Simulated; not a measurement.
# The 1T-SnS2 bilayer (AA) between two gates, part 2 of 3

How do the bands of the 1T-SnS2 bilayer (AA) follow a displacement field between two gates?

Plane-wave DFT, PBE-D3(BJ), built-in PAW (set soft_1); PAW set soft_1.

So far. Step 2 (Relaxing the slab): The lattice constant a goes from 3.700 to 3.667 Å.

### 3. Gated layer, displacement field 0

The slab is cut off from its images along the normal. Two sheets of opposite charge stand for the gates, so the stack stays neutral in a displacement field; barriers ahead of the sheets keep electrons from leaking to them. The uncharged case sets the zero.

The cell differs from the one that the last finished run ended in (c 44.230 → 45.377 Å).

Contents of input.yaml:

```yaml
crystal:
  lattice:
    - [3.6673458675, 0.0, 0.0]
    - [-1.8336729338, 3.1760146857, 0.0]
    - [0.0, 0.0, 45.3772791194]
  atoms:
    - { symbol: S, position: [0.6666666667, 0.3333333333, 0.4032855287] }
    - { symbol: Sn, position: [0.0, 0.0, 0.4359573177] }
    - { symbol: S, position: [0.3333333333, 0.6666666667, 0.4685756706] }
    - { symbol: S, position: [0.6666666667, 0.3333333333, 0.5314243294] }
    - { symbol: Sn, position: [0.0, 0.0, 0.5640426823] }
    - { symbol: S, position: [0.3333333333, 0.6666666667, 0.5967144713] }
  periodic: [true, true, false]
  symmetry: { detect: true }
kpoints:
  mp_grid: { grid: [24, 24, 1] }
  band_path:
    path: [[0, 0, 0], [0.5, 0, 0], [0.33333333, 0.33333333, 0], [0, 0, 0]]
    npoints: 16
hamiltonian:
  xc: pbe
  dispersion: d3bj
  pseudopotentials: { kind: paw, paw: { folder: soft_1 } }
scf:
  occupations: { method: fermi_dirac, width: 0.02585 }
  convergence: { dr2_threshold: 1.0e-10 }
output:
  forces: true
  eigenvalues: true
  dos: { projected: true, e_range: [-3, 3], de: 0.01 }
  write_potential: true
  write_density: true
  volumetric_format: npy
  elf: true
external_charges:
  - { charge: 0, barrier: 10, axis: 3, height: 30.577, sigma: 0.25 }
  - { charge: 0, barrier: 10, axis: 3, height: 14.8, sigma: 0.25 }
```

The run is started by

```sh
dft run input.yaml --threads 4 --pin off --max-ram 8192MiB --backend cpu --events-out ev --progress --plain --runs-dir out
```

Numbers of over 12 decimals in the logs are rounded to 6 here.

The log of the run:

```text
[...]
Crystal: 6 atoms, lattice volume = 528.534 Å³
Basis set: ecut = 420 eV, 10279 PW (Γ), exchange–correlation on 50×50×640 points (8 copies of the dense FFT grid, shifted against one another)
Bands: 32, of which v1, the nominal top of the filled ones, is band 26 counted from 1 (25 counted from 0)
Symmetry: 6 space group operations
k-points: 61 of 576 (time reversal used)
[...]
SCF iter   1: F=—  HF=-15661.730924 eV  |F-HF|=—  |Δ(HF+E_count)|=         —  Δρ=2.06e-2  dr2=3.57e0  ethr=3.10e-3  ⟨swp⟩=22.0  Hψ=19156  notcnv=0
[...]
SCF iter  16: F=-15660.708601 eV  HF=-15660.708601 eV  |F-HF|=1.62e-10  |Δ(HF+E_count)|=  3.27e-11  Δρ=5.85e-8  dr2=4.11e-11  ethr=1.00e-12  ⟨swp⟩=9.9  Hψ=13994  notcnv=0
SCF 1 converged in 16 iterations: F = -15660.708601 eV  dr2 = 4.11e-11
[...]
NSCF: frozen V_eff on 49 k-points
WARN: The output density's exchange-correlation potential varies sharply where the density is thin. Do not read a vacuum level from v_tot or v_xc, or from such a field of the output density. On a cell that repeats whose density bears no net charge and no dipole along the vacuum's axis use v_es (v_loc + v_h of the components); under efield.dipole_correction with no amplitude use v_es + v_field, which holds any externa [...]
SCF converged after 16 iterations
Free energy (F): -15660.708601 eV
[...]
Internal energy: -15660.708601 eV  (E = F + TS)
E sigma→0 (E₀):  -15660.708601 eV
Fermi energy:    -5.940378 eV
[...]
--- Forces (eV/Å), atoms and charges each counted from 1 ---
  atom   1  S     -0.00000000    -0.00000000     0.00300141
  atom   2  Sn     0.00000000     0.00000000     0.00023486
  atom   3  S      0.00000000     0.00000000    -0.00021397
  atom   4  S     -0.00000000    -0.00000000     0.00021615
  atom   5  Sn    -0.00000000    -0.00000000    -0.00023930
  atom   6  S      0.00000000     0.00000000    -0.00300238
  external charge   1     0.00000000     0.00000000     0.00443235
  external charge   2     0.00000000     0.00000000    -0.00442853
  max |Σ_I F_I| component, the external charges' with the atoms': 5.90e-7 eV/Å
--- Band table (eV; the first three rows and the last of 61) ---
  k-point 0: bands = [... 22 lower, -6.9065, -6.9065, -6.8311, -6.8311, -4.5313, -3.8816, -2.9340, -2.8980, ... 2 higher]
  k-point 1: bands = [... 22 lower, -6.9720, -6.8980, -6.8818, -6.8030, -4.4177, -3.8392, -2.8215, -2.7819, ... 2 higher]
  k-point 2: bands = [... 22 lower, -7.1385, -6.9463, -6.8458, -6.7562, -4.1582, -3.7609, -2.5433, -2.4947, ... 2 higher]
  k-point 60: bands = [... 22 lower, -7.7173, -7.7173, -7.1314, -7.1314, -4.4001, -3.8419, -0.9660, -0.9660, ... 2 higher]
```

It took 52 s on 4 threads of Intel Xeon Platinum 8488C (Sapphire Rapids), shared host; peak memory 1.4 GiB.

In the SCF lines HF is the Harris–Foulkes energy and dr2 the Hartree energy of the density residual, in eV; the loop may stop once dr2 is under the threshold and the program's other checks hold. Hψ counts applications of the Hamiltonian.

This step gave:

| Property | Result |
| --- | --- |
| gap on the k-mesh | 1.517 eV |
| gap along the path | 1.516 eV |
| smallest direct gap along the path | 1.733 eV |
| gap, the smaller of path and mesh | 1.516 eV |
| potential beyond the upper barrier and gate, less the barrier, from the Fermi level | 5.940 eV |

Running mean over a fixed 2.7 Å (it still follows the layers) of the planar mean; beyond a gate it holds the 10 eV model barrier. Electron's electrostatic potential energy less the Fermi level against z:

```csv
z (Å),electron's electrostatic potential energy less the Fermi level (eV)
4,15.9
5,15.9
6,15.9
7,15.9
8,15.9
9,15.9
10,15.9
11,15.9
12,15.9
13,15.9
14,13.9
15,10.2
16,6.41
17,2.91
18,-1.48
19,-5.35
20,-5.97
21,-3.87
22,0.00837
23,0.758
24,-2.39
25,-5.73
26,-5.89
27,-3.10
28,1.26
29,5.25
30,8.77
31,12.5
32,15.7
33,15.9
34,15.9
35,15.9
36,15.9
37,15.9
38,15.9
39,15.9
40,15.9
41,15.9
```

The density of states has structure finer than the step of the table below, so its rows give means over 0.1 eV, whole bins alone (the curve runs from -3 to 2.73 eV). Peaks (eV: height): -2.64: 13.2, -1.57: 14.7, -1.27: 11.4, -1.18: 12.8, -1.09: 17.7, -0.85: 11.0, 2.22: 11.3.

The density of states by energy, zero at the Fermi level of the run, which the smearing sets inside the gap; means over each step:

```
energy (eV)  density of states (states/eV a cell)
       -2.9                                  4.20
       -2.8                                  3.92
       -2.7                                  4.32
       -2.6                                  5.47
       -2.5                                  3.22
       -2.4                                  2.74
       -2.3                                  2.55
       -2.2                                  2.58
       -2.1                                  3.66
       -2.0                                  3.81
       -1.9                                  4.52
       -1.8                                  3.32
       -1.7                                  5.76
       -1.6                                  9.75
       -1.5                                  6.86
       -1.4                                  3.07
       -1.3                                  8.12
       -1.2                                  11.1
       -1.1                                  14.6
       -1.0                                  8.13
       -0.9                                  7.40
       -0.8                                  4.29
       -0.7                                     0
       -0.6                                     0
       -0.5                                     0
       -0.4                                     0
       -0.3                                     0
       -0.2                                     0
       -0.1                                     0
        0.0                                     0
        0.1                                     0
        0.2                                     0
        0.3                                     0
        0.4                                     0
        0.5                                     0
        0.6                                     0
        0.7                                0.0356
        0.8                                 0.705
        0.9                                  1.09
        1.0                                  1.57
        1.1                                  1.66
        1.2                                  1.77
        1.3                                  1.96
        1.4                                  2.19
        1.5                                  3.11
        1.6                                  4.21
        1.7                                  3.11
        1.8                                  3.03
        1.9                                  3.54
        2.0                                  5.17
        2.1                                  3.36
        2.2                                  3.62
        2.3                                     0
```

Projected DOS per atom over height of the atomic layer and energy from the Fermi level. Layers: S Sn S S Sn S from below.

Ten even steps from '_' (0.00 states/eV) to '@' (2.64 states/eV), each cell a mean:
```
____________
____________
::::::::::::
..::....::..
..::....::..
............
__..____..__
____________
____________
____________
____________
____________
____________
--__----__--
@@__@@@@__@@
**__****__**
##__****__##
==__----__==
--__::::__--
::__::::__::
--..----..--
--..----..--
```
Columns: height of the atomic layer (Å) from 18.3 to 27.1 (not evenly spaced); rows upwards: energy from the Fermi level (eV) from -2.98 to 2.72.

The electronic bands at the labelled points (eV, zero at the Fermi level of the run, which the smearing sets inside the gap):

```
  point  band 23  band 24  band 25  band 26  band 27  band 28  band 29  band 30
      Γ    -0.97    -0.97    -0.89    -0.89     1.41     2.06     3.01     3.04
halfway    -1.68    -0.99    -0.99    -0.83     1.60     1.93     4.04     4.29
      M    -1.49    -1.29    -1.20    -1.00     0.74     0.89     3.87     3.99
halfway    -1.74    -1.58    -1.32    -1.09     1.45     1.58     4.75     4.97
      K    -1.78    -1.78    -1.19    -1.19     1.54     2.10     4.97     4.97
halfway    -1.75    -1.60    -1.25    -0.83     2.04     2.05     4.70     4.83
      Γ    -0.97    -0.97    -0.89    -0.89     1.41     2.06     3.01     3.04
```

ELF in the ca plane at fractional y = 0.000, with atoms of Sn within 0.2 Å of it. It is the smooth field of the valence electrons, not physical close to the nuclei.

Ten even steps from '0' (0.00) to '9' (0.76), each cell a mean:
```
00000000000000000000222000222000000022200022
00000000000000000012333212333210001233321233
00000000000000001356664333466641014666433346
00000000000000014689985323689862027998632368
00000000000000125899986313699983038998621369
00000000000000025799986323689972038998632368
00000000000000012577875323578751025787532357
00000000000000000134443323344320002444332334
00000000000000000001232101232100000123210123
00000000000000000000122000221000000012200022
```
Columns run along c (16.0 Å, from fractional 0.24 to 0.60 of the cell), rows up along a (3.7 Å). Atoms in or near the plane, at fractional coordinates: Sn at (0.44, 0.00), Sn at (0.56, 0.00).

Valence density in the ca plane at fractional y = 0.000, with atoms of Sn within 0.2 Å of it. It is the smooth field of the valence electrons, not physical close to the nuclei.

Ten steps, logarithmic in the rise over the least value, from '0' (0 e/Å³) to '9' (11 e/Å³), each cell a mean:
```
00000000000000000000126898521000000012689852
00000000000000000001124676321100000112467632
00000000000000000011222333222110001122233322
00000000000000000012222222222211011222222222
00000000000000000122322111223211012232211122
00000000000000000112222111222211011222211222
00000000000000000012222222222210001222222222
00000000000000000001123454321100000112345432
00000000000000000000125787421000000012578742
00000000000000000000126999621000000013699962
```
Columns run along c (16.0 Å, from fractional 0.24 to 0.60 of the cell), rows up along a (3.7 Å). Atoms in or near the plane, at fractional coordinates: Sn at (0.44, 0.00), Sn at (0.56, 0.00).

Electrostatic potential energy in the ca plane at fractional y = 0.000, with atoms of Sn within 0.2 Å of it. With pseudopotentials it is smooth inside the atoms' cores, unlike the true potential.

Values in eV, 6 rows by 16 columns, each cell a mean:
```
 10  10  10   8   1   0  -1  -7 -22 -23  -4  -1  -1 -13 -19 -23
 10  10  10   8   1   0  -1  -5 -17 -14  -4  -1  -2  -6 -19 -11
 10  10  10   8   1   0  -2  -7  -5  -5  -6  -2  -3  -6  -5  -5
 10  10  10   8   1   0  -2  -6  -6  -6  -5  -1  -3  -6  -7  -6
 10  10  10   8   1   0  -1  -5 -24 -20  -4  -1  -2  -7 -27 -16
 10  10  10   8   1   0  -1  -9 -15 -20  -5  -1  -1 -14  -9 -22
```
Columns run along c (16.0 Å, from fractional 0.24 to 0.60 of the cell; values clipped at the 3rd and 97th percentile), rows up along a (3.7 Å). Atoms in or near the plane, at fractional coordinates: Sn at (0.44, 0.00), Sn at (0.56, 0.00).

The gap, the smaller of path and mesh, is 1.516 eV.

### 4. Gated layer, displacement field 0.905 V/nm

input.yaml, as its differences from that of step 3:

```diff
@@ -29,3 +29,2 @@
   eigenvalues: true
-  dos: { projected: true, e_range: [-3, 3], de: 0.01 }
   write_potential: true
@@ -33,5 +32,6 @@
   volumetric_format: npy
-  elf: true
 external_charges:
   - { charge: 0, barrier: 10, axis: 3, height: 30.577, sigma: 0.25 }
+  - { charge: -0.005824, axis: 3, height: 32.077, sigma: 0.5 }
   - { charge: 0, barrier: 10, axis: 3, height: 14.8, sigma: 0.25 }
+  - { charge: 0.005824, axis: 3, height: 13.3, sigma: 0.5 }
```

The log of the run:

```text
[...]
Crystal: 6 atoms, lattice volume = 528.534 Å³
Basis set: ecut = 420 eV, 10279 PW (Γ), exchange–correlation on 50×50×640 points (8 copies of the dense FFT grid, shifted against one another)
Bands: 32, of which v1, the nominal top of the filled ones, is band 26 counted from 1 (25 counted from 0)
Symmetry: 6 space group operations
k-points: 61 of 576 (time reversal used)
[...]
SCF iter   1: F=—  HF=-15661.728770 eV  |F-HF|=—  |Δ(HF+E_count)|=         —  Δρ=2.06e-2  dr2=3.57e0  ethr=3.10e-3  ⟨swp⟩=22.3  Hψ=19344  notcnv=0
[...]
SCF iter  15: F=-15660.706359 eV  HF=-15660.706359 eV  |F-HF|=1.27e-11  |Δ(HF+E_count)|=  1.55e-10  Δρ=5.79e-8  dr2=1.88e-11  ethr=1.00e-12  ⟨swp⟩=27.5  Hψ=19828  notcnv=0
SCF 1 converged in 15 iterations: F = -15660.706359 eV  dr2 = 1.88e-11
[...]
SCF converged after 15 iterations
Free energy (F): -15660.706359 eV
[...]
Internal energy: -15660.706359 eV  (E = F + TS)
E sigma→0 (E₀):  -15660.706359 eV
Fermi energy:    -5.940583 eV
[...]
--- Forces (eV/Å), atoms and charges each counted from 1 ---
  atom   1  S     -0.00000000    -0.00000000    -0.01268907
  atom   2  Sn    -0.00000000     0.00000000     0.02932210
  atom   3  S      0.00000000     0.00000000    -0.01336080
  atom   4  S     -0.00000000    -0.00000000    -0.01353270
  atom   5  Sn    -0.00000000    -0.00000000     0.02892429
  atom   6  S     -0.00000000     0.00000000    -0.01816002
  external charge   1     0.00000000     0.00000000     0.00418671
  external charge   2     0.00000000     0.00000000    -0.00026356
  external charge   3     0.00000000     0.00000000    -0.00469025
  external charge   4     0.00000000     0.00000000     0.00026337
  max |Σ_I F_I| component, the external charges' with the atoms': 7.44e-8 eV/Å
--- Band table (eV; the first three rows and the last of 61) ---
  k-point 0: bands = [... 22 lower, -6.9237, -6.9237, -6.8141, -6.8141, -4.5342, -3.8796, -2.9595, -2.8731, ... 2 higher]
  k-point 1: bands = [... 22 lower, -6.9856, -6.8986, -6.8822, -6.7865, -4.4209, -3.8368, -2.8462, -2.7579, ... 2 higher]
  k-point 2: bands = [... 22 lower, -7.1271, -6.9447, -6.8612, -6.7412, -4.1627, -3.7572, -2.5658, -2.4729, ... 2 higher]
  k-point 60: bands = [... 22 lower, -7.7223, -7.7184, -7.1370, -7.1210, -4.4034, -3.8394, -0.9775, -0.9599, ... 2 higher]
```

Elapsed: 51 s, on 4 threads; peak memory 1.3 GiB.

This step gave:

```yaml
gap_on_the_k_mesh: 1.496 eV
gap_along_the_path: 1.494 eV
smallest_direct_gap_along_the_path: 1.716 eV
gap_the_smaller_of_path_and_mesh: 1.494 eV
potential_beyond_the_upper_barrier_and_gate_less_the_barrier_from_the_fermi_level: 6.351 eV
```

Electronic bands along the path, in eV, zero at the Fermi level of the run, which the smearing sets inside the gap:

| point | band 23 | band 24 | band 25 | band 26 | band 27 | band 28 | band 29 | band 30 |
| --- | --- | --- | --- | --- | --- | --- | --- | --- |
| Γ | -0.98 | -0.98 | -0.87 | -0.87 | 1.41 | 2.06 | 2.98 | 3.07 |
| halfway | -1.68 | -1.00 | -0.99 | -0.82 | 1.59 | 1.93 | 4.03 | 4.29 |
| M | -1.50 | -1.28 | -1.21 | -0.99 | 0.73 | 0.90 | 3.86 | 4.00 |
| halfway | -1.75 | -1.58 | -1.32 | -1.09 | 1.44 | 1.59 | 4.74 | 4.97 |
| K | -1.78 | -1.78 | -1.20 | -1.18 | 1.54 | 2.10 | 4.96 | 4.98 |
| halfway | -1.75 | -1.60 | -1.25 | -0.83 | 2.01 | 2.09 | 4.69 | 4.84 |
| Γ | -0.98 | -0.98 | -0.87 | -0.87 | 1.41 | 2.06 | 2.98 | 3.07 |

The gap, the smaller of path and mesh, is 1.494 eV.

### 5. Gated layer, displacement field 1.81 V/nm

input.yaml, as its differences from that of step 4:

```diff
@@ -34,4 +34,4 @@
   - { charge: 0, barrier: 10, axis: 3, height: 30.577, sigma: 0.25 }
-  - { charge: -0.005824, axis: 3, height: 32.077, sigma: 0.5 }
+  - { charge: -0.011648, axis: 3, height: 32.077, sigma: 0.5 }
   - { charge: 0, barrier: 10, axis: 3, height: 14.8, sigma: 0.25 }
-  - { charge: 0.005824, axis: 3, height: 13.3, sigma: 0.5 }
+  - { charge: 0.011648, axis: 3, height: 13.3, sigma: 0.5 }
```

The log of the run:

```text
[...]
Crystal: 6 atoms, lattice volume = 528.534 Å³
Basis set: ecut = 420 eV, 10279 PW (Γ), exchange–correlation on 50×50×640 points (8 copies of the dense FFT grid, shifted against one another)
Bands: 32, of which v1, the nominal top of the filled ones, is band 26 counted from 1 (25 counted from 0)
Symmetry: 6 space group operations
k-points: 61 of 576 (time reversal used)
[...]
--- Band table (eV; the first three rows and the last of 61) ---
  k-point 0: bands = [... 22 lower, -6.9565, -6.9565, -6.7813, -6.7813, -4.5428, -3.8736, -2.9977, -2.8368, ... 2 higher]
  k-point 1: bands = [... 22 lower, -7.0070, -6.9317, -6.8510, -6.7543, -4.4304, -3.8299, -2.8842, -2.7219, ... 2 higher]
  k-point 2: bands = [... 22 lower, -7.1022, -6.9398, -6.8934, -6.7106, -4.1756, -3.7468, -2.6032, -2.4376, ... 2 higher]
  k-point 60: bands = [... 22 lower, -7.7336, -7.7254, -7.1379, -7.1061, -4.4131, -3.8321, -0.9939, -0.9591, ... 2 higher]
[key lines of the parts left out:]
SCF converged after 16 iterations
Free energy (F): -15660.699634 eV
Fermi energy:    -5.940943 eV
```

Wall time 53 s (4 threads); peak memory 1.3 GiB.

Electronic bands along the path, in eV, zero at the Fermi level of the run, which the smearing sets inside the gap:

```csv
point,band 23,band 24,band 25,band 26,band 27,band 28,band 29,band 30
Γ,-1.02,-1.02,-0.84,-0.84,1.40,2.07,2.94,3.10
halfway,-1.68,-1.02,-0.99,-0.80,1.58,1.94,4.01,4.31
M,-1.52,-1.26,-1.23,-0.97,0.70,0.92,3.84,4.03
halfway,-1.76,-1.59,-1.31,-1.08,1.41,1.62,4.73,4.97
K,-1.79,-1.78,-1.20,-1.17,1.53,2.11,4.95,4.98
halfway,-1.75,-1.59,-1.25,-0.82,1.97,2.13,4.66,4.85
Γ,-1.02,-1.02,-0.84,-0.84,1.40,2.07,2.94,3.10
```

The gap, the smaller of path and mesh, is 1.444 eV.

### 6. Gated layer, displacement field 2.71 V/nm

input.yaml, as its differences from that of step 5:

```diff
@@ -34,4 +34,4 @@
   - { charge: 0, barrier: 10, axis: 3, height: 30.577, sigma: 0.25 }
-  - { charge: -0.011648, axis: 3, height: 32.077, sigma: 0.5 }
+  - { charge: -0.017471, axis: 3, height: 32.077, sigma: 0.5 }
   - { charge: 0, barrier: 10, axis: 3, height: 14.8, sigma: 0.25 }
-  - { charge: 0.011648, axis: 3, height: 13.3, sigma: 0.5 }
+  - { charge: 0.017471, axis: 3, height: 13.3, sigma: 0.5 }
```

The log of the run:

```text
[...]
Crystal: 6 atoms, lattice volume = 528.534 Å³
Basis set: ecut = 420 eV, 10279 PW (Γ), exchange–correlation on 50×50×640 points (8 copies of the dense FFT grid, shifted against one another)
Bands: 32, of which v1, the nominal top of the filled ones, is band 26 counted from 1 (25 counted from 0)
Symmetry: 6 space group operations
k-points: 61 of 576 (time reversal used)
[...]
--- Band table (eV; the first three rows and the last of 61) ---
  k-point 0: bands = [... 22 lower, -6.9917, -6.9917, -6.7452, -6.7452, -4.5567, -3.8640, -3.0375, -2.8002, ... 2 higher]
  k-point 1: bands = [... 22 lower, -7.0177, -6.9686, -6.8161, -6.7186, -4.4457, -3.8189, -2.9242, -2.6853, ... 2 higher]
  k-point 2: bands = [... 22 lower, -7.0735, -6.9315, -6.9305, -6.6759, -4.1958, -3.7309, -2.6432, -2.4012, ... 2 higher]
  k-point 60: bands = [... 22 lower, -7.7507, -7.7377, -7.1343, -7.0874, -4.4286, -3.8206, -1.0149, -0.9636, ... 2 higher]
[key lines of the parts left out:]
SCF converged after 16 iterations
Free energy (F): -15660.688430 eV
Fermi energy:    -5.941513 eV
```

Wall time 55 s (4 threads); peak memory 1.3 GiB; 3.6 min of CPU time.

The electronic bands at the labelled points (eV, zero at the Fermi level of the run, which the smearing sets inside the gap):

```
  point  band 23  band 24  band 25  band 26  band 27  band 28  band 29  band 30
      Γ    -1.05    -1.05    -0.80    -0.80     1.38     2.08     2.90     3.14
halfway    -1.69    -1.05    -0.98    -0.77     1.56     1.96     3.98     4.33
      M    -1.55    -1.26    -1.24    -0.94     0.67     0.95     3.80     4.06
halfway    -1.77    -1.61    -1.30    -1.06     1.38     1.65     4.71     4.98
      K    -1.81    -1.80    -1.19    -1.15     1.51     2.12     4.93     4.98
halfway    -1.75    -1.60    -1.24    -0.81     1.93     2.16     4.63     4.85
      Γ    -1.05    -1.05    -0.80    -0.80     1.38     2.08     2.90     3.14
```

The gap, the smaller of path and mesh, is 1.380 eV.

[end of part 2 of 3]

[Logs are printed without paths, hosts, clocks, repeated set-up lines and the standing remarks that a program may print on its own settings, such as how far it seeks lower states.]

[Hosts, paths, dates, database ids (printed as entryN), source tags and the programs' standing remarks are cut or masked in the printed files.]

[Maps of the electrostatic potential energy from the program leave out the sawtooth potential of an applied field or a dipole correction, so their vacuum need not be flat; planar profiles and work functions include it.]

[The density of states shown here was stored with 400 of the rows of the run's finer table, so its peaks can read low, often by over a quarter, or be missed, and its means over a window can be off by a tenth or more.]
